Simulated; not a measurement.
# The valence band of Na3WClO4 as photoemission sees it, part 2 of 4

What would valence photoemission of Na3WClO4 look like, and what sets its shape? Spin–orbit coupling is left out of the bands throughout.

DFT, PBE, plane-wave PAW, default files, scalar-relativistic (the session's first sound run).

So far: Set-up; The base run.

### Step 2. The base run (continued)

Maxima picked by a test of local sharpness, so broad peaks and shoulders can be missing; peaks within 0.45 eV of a curve's cut are left out. Valence peaks, by row:

```csv
photon energy (eV),binding energy (eV),height (% of the maximum within 13 eV),main shell,its share (%)
21.2,2.989,75.2,W 5d,49.35
21.2,2.189,25.92,O 2p,76.47
21.2,0.8894,53.75,Cl 3p,51.3
21.2,0.4894,83.49,O 2p,66.7
21.2,0.1394,100,O 2p,89.7
150,20.54,122.8,Na 2p,99.46
150,15.49,30.16,O 2s,85.01
150,12.49,8.159,Cl 3s,64.18
150,3.039,43.55,O 2p,85.86
150,2.189,23.64,O 2p,84.52
150,0.8894,51.34,O 2p,48.88
150,0.4894,81.56,O 2p,68.82
150,0.1394,100,O 2p,90.41
1487,20.54,49.7,Na 2p,96.97
1487,15.49,62.2,O 2s,81.6
1487,12.49,29.73,Cl 3s,87.33
1487,2.989,100,W 5d,85.49
1487,0.8894,43.68,Cl 3p,76.93
1487,0.6894,46.37,Cl 3p,73.82
1487,0.5394,47.83,Cl 3p,70.68
1487,0.1894,31.92,O 2p,49.26
8048,20.54,9.353,Na 2p,86.99
8048,15.49,45.59,O 2s,72.15
8048,12.44,37.37,Cl 3s,93.55
8048,2.989,100,W 5d,94.32
8048,0.8894,16.02,Cl 3p,62.03
8048,0.7394,15.98,Cl 3p,63.72
```

The intensity has structure finer than the step of the table below, so its rows give means over 1 eV, whole bins alone (the curve runs from -22.2 to 1.39 eV). Peaks (eV: height): W L-beta5 -2.9: 100.0; Cl K-beta -0.7: 99.7; Cl K-beta, E along x -0.8: 101; Cl K-beta, E along y -0.8: 101; Cl K-beta, E along z -0.7: 99.1.

Shapes are the site's partial DOS without matrix elements, which overweights lines from ligand s bands. Table of intensity by emission energy less the core level's binding energy, zero at the valence-band maximum; means over each step; 7 of 10 lines; values in % of the unpolarised maximum:

```csv
emission energy less the core level's binding energy (eV),W L-beta5,Cl K-beta,"Cl K-beta, E along x","Cl K-beta, E along y","Cl K-beta, E along z","Cl L2,3",O K
-21,6.14,0.113,0.107,0.107,0.127,0.520,0.0590
-20,7.72,0.123,0.103,0.103,0.165,0.655,0.0695
-19,9.93,0.0990,0.0851,0.0851,0.127,0.758,0.0538
-18,13.0,0.0885,0.0826,0.0826,0.100,1.00,0.0563
-17,16.7,0.0916,0.0886,0.0886,0.0976,1.47,0.0959
-16,20.0,0.102,0.100,0.100,0.106,2.40,0.190
-15,20.9,0.114,0.113,0.113,0.117,4.64,0.146
-14,19.2,0.128,0.127,0.127,0.130,12.4,0.0844
-13,16.9,0.149,0.148,0.148,0.152,56.1,0.0786
-12,15.4,0.176,0.175,0.175,0.178,62.9,0.0861
-11,15.1,0.211,0.210,0.210,0.212,13.9,0.0987
-10,16.3,0.260,0.259,0.259,0.261,4.98,0.122
-9,18.9,0.329,0.328,0.328,0.331,2.52,0.160
-8,23.7,0.431,0.430,0.430,0.434,1.52,0.221
-7,31.5,0.591,0.588,0.588,0.596,1.02,0.330
-6,44.0,0.866,0.860,0.860,0.878,0.731,0.557
-5,63.0,1.42,1.40,1.40,1.46,0.560,1.19
-4,85.9,3.05,2.92,2.92,3.32,0.559,5.86
-3,98.8,7.64,7.37,7.37,8.19,1.03,40.3
-2,89.0,23.6,23.6,23.6,23.5,0.452,21.8
-1,66.7,84.3,86.1,86.1,80.8,0.573,41.6
0,46.5,44.3,43.0,43.0,46.8,0.292,54.4
```

The broadened DOS, unweighted empty DOS has structure finer than the step of the table below, so its rows give means over 0.5 eV, whole bins alone (the curve runs from -0.964 to 13.7 eV). Peaks (eV: height): 5.64: 12.2, 7.24: 16.3, 11.04: 10.8.

The broadened DOS, unweighted empty DOS by E, zero at the valence-band maximum; means over each step:

```csv
E (eV),"broadened DOS, unweighted empty DOS (states/eV/cell)"
4.0,2.8e-4
4.5,0.0611
5.0,1.60
5.5,9.59
6.0,6.65
6.5,4.99
7.0,13.4
7.5,11.0
8.0,2.95
8.5,4.62
9.0,5.63
9.5,6.28
10.0,7.45
10.5,9.23
11.0,10.4
11.5,8.23
12.0,8.08
12.5,8.13
13.0,7.78
```

Recipe: projected DOS times atomic cross section and asymmetry factor (linear light, 54.7° from the polarisation), occupied states only, Fermi edge at 300 K, a Lorentzian width of 0.05 eV growing by 0.08 eV per eV of binding energy, and a resolution of 0.1 eV. Curves are cut 10 eV under the photon energy, above any shell that the free atom's threshold puts out of reach, or at the lower edge of the window: 11.2 eV at 21.2 eV, 22.2 eV at 150 eV, 22.2 eV at 1486.7 eV and 22.2 eV at 8047.8 eV. A star in tables and legends marks shells that hold the states left over by the projection (0.5 % of the filled ones), a stand-in for orbitals that the files don't project on. Matrix elements of the solid and inelastic losses aren't modelled, nor non-dipole terms, which matter above 3 keV.

Share of each shell in the spectrum's area (%), by photon energy:

```csv
shell,21.2 eV,150 eV,1486.7 eV,8047.8 eV
Cl 3s,0.0,1.5,9.1,19.2
Cl 3p,18.0,5.3,8.5,4.0
Na 2p,0.0,62.0,29.4,7.9
O 2s,0.0,10.7,25.4,26.0
O 2p,61.3,20.0,4.8,0.9
W 6s,0.0,0.0,0.4,2.6
W 5d,20.6,0.5,22.0,38.4
```

Cross sections used, in Mb an electron:

```csv
shell,21.2 eV,150 eV,1486.7 eV,8047.8 eV
Cl 3s,-,0.079,0.0012,2.0e-5
Cl 3p,2.7,0.088,3.8e-4,1.4e-6
Na 2p,-,0.35,4.4e-4,9.0e-7
O 2s,-,0.15,9.4e-4,7.3e-6
O 2p,2.7,0.098,6.3e-5,9.4e-8
W 6s,0.033,0.0060,2.4e-4,1.2e-5
W 5d,5.5,0.012,0.0015,1.9e-5
```

The starting moments died away, so the state found is non-magnetic.

### Step 3. With a Hubbard U

This step: DFT, PBE+U, plane-wave PAW, default files, scalar-relativistic.

Semilocal functionals spread d and f electrons too much; a Hubbard U localises them.

input.yaml reads:

```yaml
crystal:
  lattice:
    - [7.5181, 0.0, 0.0]
    - [0.0, 7.5181, 0.0]
    - [0.0, 0.0, 5.36]
  atoms:
    - { symbol: W, position: [0.5, 0.5, 0.5], spin: 0.6 }
    - { symbol: W, position: [0.0, 0.0, 0.5], spin: -0.6 }
    - { symbol: Cl, position: [0.0, 0.5, 0.1565] }
    - { symbol: Cl, position: [0.5, 0.0, 0.8435] }
    - { symbol: Na, position: [0.75, 0.75, 0.0] }
    - { symbol: Na, position: [0.25, 0.75, 0.0] }
    - { symbol: Na, position: [0.25, 0.25, 0.0] }
    - { symbol: Na, position: [0.75, 0.25, 0.0] }
    - { symbol: Na, position: [0.0, 0.5, 0.6397] }
    - { symbol: Na, position: [0.5, 0.0, 0.3603] }
    - { symbol: O, position: [0.0, 0.8111, 0.6981] }
    - { symbol: O, position: [0.6889, 0.5, 0.6981] }
    - { symbol: O, position: [0.0, 0.1889, 0.6981] }
    - { symbol: O, position: [0.3111, 0.5, 0.6981] }
    - { symbol: O, position: [0.5, 0.6889, 0.3019] }
    - { symbol: O, position: [0.1889, 0.0, 0.3019] }
    - { symbol: O, position: [0.5, 0.3111, 0.3019] }
    - { symbol: O, position: [0.8111, 0.0, 0.3019] }
magnetization:
  spin_polarized: true
kpoints:
  mp_grid: { grid: [4, 4, 4] }
  band_path:
    path:
      - [[0.0, 0.0, 0.0], [0.0, 0.5, 0.0], [0.5, 0.5, 0.0], [0.0, 0.0, 0.0], [0.0, 0.0, 0.5], [0.0, 0.5, 0.5], [0.5, 0.5, 0.5], [0.0, 0.0, 0.5]]
      - [[0.0, 0.5, 0.0], [0.0, 0.5, 0.5]]
      - [[0.5, 0.5, 0.0], [0.5, 0.5, 0.5]]
    npoints: 6
scf:
  occupations: { method: fermi_dirac, width: 0.02 }
  n_extra_bands: 40
hamiltonian:
  xc: pbe
  pseudopotentials: { kind: paw }
  hubbard: [{ species: W, l: d, u_eff: 4 }]
output:
  forces: true
  stress: true
  dos:
    projected:
      site_lists:
        W1: [0, 1]
        Cl3: [2, 3]
        Na5: [4, 5, 6, 7]
        Na9: [8, 9]
        O11: [10, 11, 12, 13, 14, 15, 16, 17]
    de: 0.05
    e_range: [-30, 12]
    nscf_kmesh: { grid: [6, 6, 8] }
  fatbands: true
```

Started as:

```console
$ dft run input.yaml --threads 4 --pin off --max-ram 8192MiB --backend cpu --events-out ev --progress --plain --runs-dir out
```

Numbers of over 12 decimals in the logs are rounded to 6 here.

Output:

```text
W: projections on atomic orbitals take those of the free atom [Kr 4d10 4f14] 5s2 5p6 5d4 6s2, of charge +0.00 (hamiltonian.pseudopotentials.projection_atoms); the dataset's partial waves leave at most 6.5e-5 of an orbital's norm unspanned inside its sphere
Cl: projections on atomic orbitals take those of the free atom [Ne] 3s2 3p5, of charge +0.00 (hamiltonian.pseudopotentials.projection_atoms); the dataset's partial waves leave at most 2.1e-7 of an orbital's norm unspanned inside its sphere
Na: projections on atomic orbitals take those of the free atom [He] 2s2 2p6 3s1, of charge +0.00 (hamiltonian.pseudopotentials.projection_atoms); the dataset's partial waves leave at most 1.8e-8 of an orbital's norm unspanned inside its sphere
O: projections on atomic orbitals take those of the free atom [He] 2s2 2p4, of charge +0.00 (hamiltonian.pseudopotentials.projection_atoms); the dataset's partial waves leave at most 1.9e-8 of an orbital's norm unspanned inside its sphere
[...]
Crystal: 18 atoms, lattice volume = 302.957 Å³
Basis set: ecut = 420 eV, 5929 PW (Γ), exchange–correlation on 108×108×72 points (8 copies of the dense FFT grid, shifted against one another)
Bands: 112, of which v1, the nominal top of the filled ones, is band 72 counted from 1 (71 counted from 0)
Symmetry: 8 space group operations
[...]
k-points: 18 of 64 (time reversal used)
[...]
Starting moments: Σ|m| = 1.2 μB on 2 of 18 sites
[...]
SCF iter   1: F=—  HF=-36408.646433 eV  |F-HF|=—  |Δ(HF+E_count)|=         —  Δρ=4.81e-2 (↑4.81e-2 ↓4.81e-2)  dr2=4.09e1  dr2_m=2.21e-1  M=0.000 μB ∫|m|=0.447 μB  β_m=0.30  ethr=3.10e-3  ⟨swp⟩=6.0  Hψ=17127  notcnv=0  defer=209
[...]
SCF iter   7: F=—  HF=-36395.182974 eV  |F-HF|=—  |Δ(HF+E_count)|=   9.38e-3  Δρ=1.73e-3 (↑1.73e-3 ↓1.73e-3)  dr2=1.41e-2  dr2_m=5.70e-3  M=0.000 μB ∫|m|=0.213 μB  β_m=0.30  ethr=1.22e-5  ⟨swp⟩=2.8  Hψ=6935  notcnv=0  defer=1274
[...]
spin-set hold released at iteration 7 (site moments contracting): the magnetisation degrees of freedom join the quasi-Newton model from the next iteration; the mixer history was flushed
SCF iter   8: F=—  HF=-36395.185061 eV  |F-HF|=—  |Δ(HF+E_count)|=   2.09e-3  Δρ=1.19e-3 (↑1.19e-3 ↓1.19e-3)  dr2=1.46e-3  dr2_m=3.58e-3  M=0.000 μB ∫|m|=0.179 μB  β_m=0.46  ethr=9.81e-6  ⟨swp⟩=2.0  Hψ=4004  notcnv=0  defer=1274
[...]
SCF iter  14: F=-36395.192726 eV  HF=-36395.192726 eV  |F-HF|=2.98e-10  |Δ(HF+E_count)|=   5.30e-8  Δρ=3.69e-7 (↑3.69e-7 ↓3.60e-7)  dr2=1.81e-9  dr2_m=2.82e-11  M=0.000 μB ∫|m|=0.000 μB  ethr=1.75e-11  ⟨swp⟩=1.9  Hψ=9798  notcnv=0
SCF 1 converged in 14 iterations: F = -36395.192726 eV  dr2 = 1.81e-9
[...]
NSCF: frozen V_eff on 57 k-points
[...]
SCF converged after 14 iterations
Magnetization: 0.0000 μB (72.0000 up, 72.0000 down)
Absolute magnetization: 0.0000 μB (∫|ρ↑−ρ↓|, with the PAW one-centre terms)
[...]
Per-site moments (μB) at R_I (Å): [(8.966912873339051e-7, 0.731456), (-9.156237345273676e-7, 0.731456), (3.822767479525877e-10, 1.068355), (3.822766605727815e-10, 1.0683552), (-1.4954610366782832e-10, 1.040461), (-1.4954608552773366e-10, 1.040461), (-1.495460046508887e-10, 1.040461), (-1.4954597762435643e-10, 1.040461), (-3.5875910062944617e-10, 0.973391), (-3.5875936337661697e-10, 0.973391), (3.1925973461015145e-7, 0.731456), (-3.128179254676569e-7, 0.731456), (3.192597345823356e-7, 0.731456), (-3.128179255071293e-7, 0.731456), (-3.128179255138505e-7, 0.731456), (3.192597344777449e-7, 0.731456), (-3.128179255576702e-7, 0.731456), (3.192597345089009e-7, 0.731456)]
Free energy (F): -36395.192726 eV
[...]
Internal energy: -36395.192726 eV  (E = F + TS)
E sigma→0 (E₀):  -36395.192726 eV
Fermi energy:    4.990871 eV
[...]
--- Forces (eV/Å), atoms counted from 1 ---
  atom   1  W     -0.00000000     0.00000000     0.00000000
  atom   2  W      0.00000000     0.00000000     0.00000000
  atom   3  Cl     0.00000000     0.00000000    -0.01362791
  atom   4  Cl    -0.00000000     0.00000000     0.01362791
  atom   5  Na     0.00000124     0.00000124    -0.00000000
  atom   6  Na    -0.00000124     0.00000124     0.00000000
  atom   7  Na    -0.00000124    -0.00000124     0.00000000
  atom   8  Na     0.00000124    -0.00000124     0.00000000
  atom   9  Na    -0.00000000     0.00000000     0.03499122
  atom  10  Na     0.00000000     0.00000000    -0.03499122
  atom  11  O     -0.00000000    -0.89197125     0.68251302
  atom  12  O      0.89198057    -0.00000000     0.68251910
  atom  13  O     -0.00000000     0.89197125     0.68251302
  atom  14  O     -0.89198057    -0.00000000     0.68251910
  atom  15  O      0.00000000     0.89198057    -0.68251910
  atom  16  O      0.89197125     0.00000000    -0.68251302
  atom  17  O      0.00000000    -0.89198057    -0.68251910
  atom  18  O     -0.89197125     0.00000000    -0.68251302
  max |Σ_I F_I| component: 1.11e-16 eV/Å
--- Stress (GPa, compression-positive) ---
        3.555778       0.000000       0.000000
        0.000000       3.555778       0.000000
        0.000000       0.000000       3.851612
  P = ⅓ Tr σ = 3.6544 GPa (36.544 kbar)
--- Band table (eV; the first three rows and the last of 36) ---
  k-point 0 ↑: bands = [... 68 lower, 2.3099, 2.4603, 2.4603, 2.5891, 7.3089, 7.9656, 8.1824, 8.3614, ... 36 higher]
  k-point 1 ↑: bands = [... 68 lower, 2.4173, 2.5297, 2.5297, 2.5790, 7.8631, 8.0747, 8.3670, 8.4432, ... 36 higher]
  k-point 2 ↑: bands = [... 68 lower, 2.5067, 2.5689, 2.6015, 2.6015, 8.1868, 8.3890, 8.5701, 8.6567, ... 36 higher]
  k-point 17 ↓: bands = [... 68 lower, 2.3921, 2.3921, 2.6068, 2.6068, 8.3133, 8.3133, 8.6181, 8.6181, ... 36 higher]
Occupation matrices written to <dir>
```

Elapsed: 6.6 min, on 4 threads of Arm Neoverse V2, shared host; peak memory 2.9 GiB; 26 min of CPU time.

This step gave:

| Property | Result |
| --- | --- |
| free energy | -36395.1927 eV |
| Fermi energy | 4.991 eV |
| pressure | 3.654 GPa |
| gap on the k-mesh | 4.702 eV |
| share of occupied states in no projected shell | 0.0048 of the occupied states in the window |
| gap on the path | 4.702 eV |
| least direct gap on the path | 4.720 eV |

The electronic bands at the labelled points (eV, zero at the valence-band maximum; # counts the bands kept):

```csv
point,up #26,up #28,up #29,up #30,down #26,down #28,down #29,down #30
Γ,-0.30,-0.15,-0.15,-0.02,-0.30,-0.15,-0.15,-0.02
halfway,-0.32,-0.17,-0.14,-0.04,-0.32,-0.17,-0.14,-0.04
X,-0.36,-0.16,-0.10,-0.10,-0.36,-0.16,-0.10,-0.10
halfway,-0.22,-0.15,-0.10,-0.10,-0.22,-0.15,-0.10,-0.10
M,-0.15,-0.13,-0.10,-0.10,-0.15,-0.13,-0.10,-0.10
halfway,-0.21,-0.17,-0.13,-0.06,-0.21,-0.17,-0.13,-0.06
Γ,-0.30,-0.15,-0.15,-0.02,-0.30,-0.15,-0.15,-0.02
halfway,-0.19,-0.08,-0.08,-0.03,-0.19,-0.08,-0.08,-0.03
Z,-0.10,-0.04,-0.01,-0.01,-0.10,-0.04,-0.01,-0.01
halfway,-0.16,-0.04,-0.02,-0.01,-0.16,-0.04,-0.02,-0.01
R,-0.26,-0.12,-0.01,-0.01,-0.26,-0.12,-0.01,-0.01
halfway,-0.31,-0.15,-0.01,-0.01,-0.31,-0.15,-0.01,-0.01
A,-0.25,-0.21,0.00,0.00,-0.25,-0.21,0.00,0.00
halfway,-0.22,-0.08,-0.02,0.00,-0.22,-0.08,-0.02,0.00
Z,-0.10,-0.04,-0.01,-0.01,-0.10,-0.04,-0.01,-0.01
jump to X,-0.36,-0.16,-0.10,-0.10,-0.36,-0.16,-0.10,-0.10
halfway,-0.30,-0.15,-0.06,-0.06,-0.30,-0.15,-0.06,-0.06
R,-0.26,-0.12,-0.01,-0.01,-0.26,-0.12,-0.01,-0.01
jump to M,-0.15,-0.13,-0.10,-0.10,-0.15,-0.13,-0.10,-0.10
halfway,-0.25,-0.18,-0.05,-0.05,-0.25,-0.18,-0.05,-0.05
A,-0.25,-0.21,0.00,0.00,-0.25,-0.21,0.00,0.00
```

Of the projections kept (W s, W d, Cl p, Na s, O s, O p, not projected), the largest for each band there; the rest of the weight can lie on other orbitals:

```csv
point,up #26,up #28,up #29,up #30,down #26,down #28,down #29,down #30
Γ,O p 0.98,O p 0.93,O p 0.93,O p 0.99,O p 0.98,O p 0.93,O p 0.93,O p 0.99
X,O p 0.98,O p 0.83,O p 0.98,O p 0.98,O p 0.98,O p 0.83,O p 0.98,O p 0.98
M,O p 0.64,O p 0.90,O p 0.99,O p 0.99,O p 0.64,O p 0.90,O p 0.99,O p 0.99
Γ,O p 0.98,O p 0.93,O p 0.93,O p 0.99,O p 0.98,O p 0.93,O p 0.93,O p 0.99
Z,O p 0.79,O p 0.99,O p 0.97,O p 0.97,O p 0.79,O p 0.99,O p 0.97,O p 0.97
R,O p 0.76,O p 0.97,O p 0.94,O p 0.94,O p 0.76,O p 0.97,O p 0.94,O p 0.94
```

The DOS has structure finer than the step of the table below, so its rows give means over 1 eV, whole bins alone (the curve runs from -22.2 to 14.4 eV). Peaks (eV: height): total -20.7: 240, -20.0: 120, -15.4: 80.1, -0.1: 40.4; O 2p -2.9: 19.1, -0.9: 10.7, -0.4: 22.3, -0.1: 36.8; Cl 3p -0.9: 13.9, -0.7: 12.0; W 5d -2.9: 9.17, 5.7: 9.79, 7.3: 11.3, 7.5: 9.78; Cl 3s -12.5: 19.0.

* holds the states left over by the projection beside any projected weight of its own, shared among the starred shells. Table of DOS by E, zero at the valence-band maximum; means over each step; 7 of 11 lines; values in states/eV/cell:

```csv
E (eV),total,O 2p,Cl 3p,W 5d,Cl 3s,Na 3s,O 2s
-21,24.0,0.0174,0.00975,0.00390,0.00467,0.0121,0.0240
-20,12.0,0.0165,0.00795,0.00324,0.00512,0.00814,0.0352
-19,0,0,0,0,0,0,0
-18,0,0,0,0,0,0,0
-17,0,0,0,0,0,0,0
-16,5.23,0.0671,2.8e-4,0.136,7.4e-5,0.159,4.23
-15,10.8,0.0389,8.1e-4,1.13,1.4e-4,0.197,9.10
-14,0,0,0,0,0,0,0
-13,1.63,8.8e-4,1.4e-4,0.00156,1.51,0.102,0.00627
-12,2.37,0.00161,2.2e-4,0.00179,2.23,0.117,0.00592
-11,0,0,0,0,0,0,0
-10,0,0,0,0,0,0,0
-9,0,0,0,0,0,0,0
-8,0,0,0,0,0,0,0
-7,0,0,0,0,0,0,0
-6,0,0,0,0,0,0,0
-5,0,0,0,0,0,0,0
-4,0,0,0,0,0,0,0
-3,19.1,11.9,0.291,5.75,0.0193,0.479,0.478
-2,5.78,4.22,0.551,0.459,0.00269,0.0899,0.177
-1,19.5,10.0,8.42,0.129,0.00802,0.397,0.104
0,15.6,13.1,2.23,0.0118,0.00152,0.0429,0.0267
1,0,0,0,0,0,0,0
2,0,0,0,0,0,0,0
3,0,0,0,0,0,0,0
4,0,0,0,0,0,0,0
5,1.29,0.243,0.0154,0.453,0.0211,0.331,0.0763
6,8.27,2.42,0.0419,4.04,0.0382,0.741,0.191
7,12.0,2.93,0.0773,4.89,0.0469,0.877,0.597
8,4.62,0.829,0.0514,1.26,0.0413,1.15,0.213
9,5.48,0.234,0.0877,0.239,0.0229,2.51,0.137
10,8.07,0.297,0.0592,0.263,0.0227,2.31,0.0698
11,9.73,0.235,0.0457,0.191,0.00698,0.950,0.0430
12,8.01,0.150,0.0427,0.120,0.00317,0.595,0.0317
13,7.69,0.128,0.0161,0.0960,0.00291,0.270,0.0424
```

Maxima picked by a test of local sharpness, so broad peaks and shoulders can be missing; peaks within 0.45 eV of a curve's cut are left out. Valence peaks, by row:

```csv
photon energy (eV),binding energy (eV),height (% of the maximum within 13 eV),main shell,its share (%)
21.2,2.905,90.88,O 2p,52.92
21.2,0.505,100,O 2p,64.08
150,20.66,296.6,Na 2p,99.75
150,15.4,68.79,O 2s,94.45
150,12.51,15.73,Cl 3s,84.37
150,2.905,60.65,O 2p,85.89
150,0.455,100,O 2p,72.02
1487,20.66,80.2,Na 2p,98.48
1487,15.4,117.5,O 2s,84.73
1487,12.51,53.6,Cl 3s,95.01
1487,2.905,100,W 5d,85.37
1487,0.705,43.48,Cl 3p,73.81
2984,20.66,32.46,Na 2p,96.98
2984,15.4,91.74,O 2s,79.33
2984,12.51,53.28,Cl 3s,96.24
2984,2.905,100,W 5d,91.88
2984,0.805,23.47,Cl 3p,70.68
5950,20.66,16.53,Na 2p,94.15
5950,15.4,85.47,O 2s,76.58
5950,12.51,63.67,Cl 3s,97.1
5950,2.905,100,W 5d,93.65
5950,0.855,16.11,Cl 3p,62.02
```

Spectra as before, but with a recipe of its own (widths, and in some runs the light), which changes peak heights and what is resolved: Gaussian 0.3 eV, Lorentzian 0.2 eV plus 0.03 times the binding energy, unpolarised light, analyser at 90°, Fermi edge at 20 K; some photon energies differ too.

The two runs compared:

```csv
quantity,this run,base run,difference
gap on the path (eV),4.7021,4.7328,-0.0307
least direct gap on the path (eV),4.7198,4.7505,-0.0307
gap on the k-mesh (eV),4.7021,4.7328,-0.0307
```

One result that differs is the gap on the path, 4.70 eV against 4.73 eV.

At this level the gap is 4.70 eV on the path. No moment survives the cycle: this start ends non-magnetic.

(Continued in part 3 of 4.)

[Logs are printed without paths, hosts, clocks, repeated set-up lines and the standing remarks that a program may print on its own settings, such as how far it seeks lower states.]

[Hosts, paths, dates, database ids (printed as entryN), source tags and the programs' standing remarks are cut or masked in the printed files.]

[Maps of the electrostatic potential energy from the program leave out the sawtooth potential of an applied field or a dipole correction, so their vacuum need not be flat; work functions include it.]

[Peak lists hold at most the 14 tallest peaks of each spectrum; further lines can be left out.]
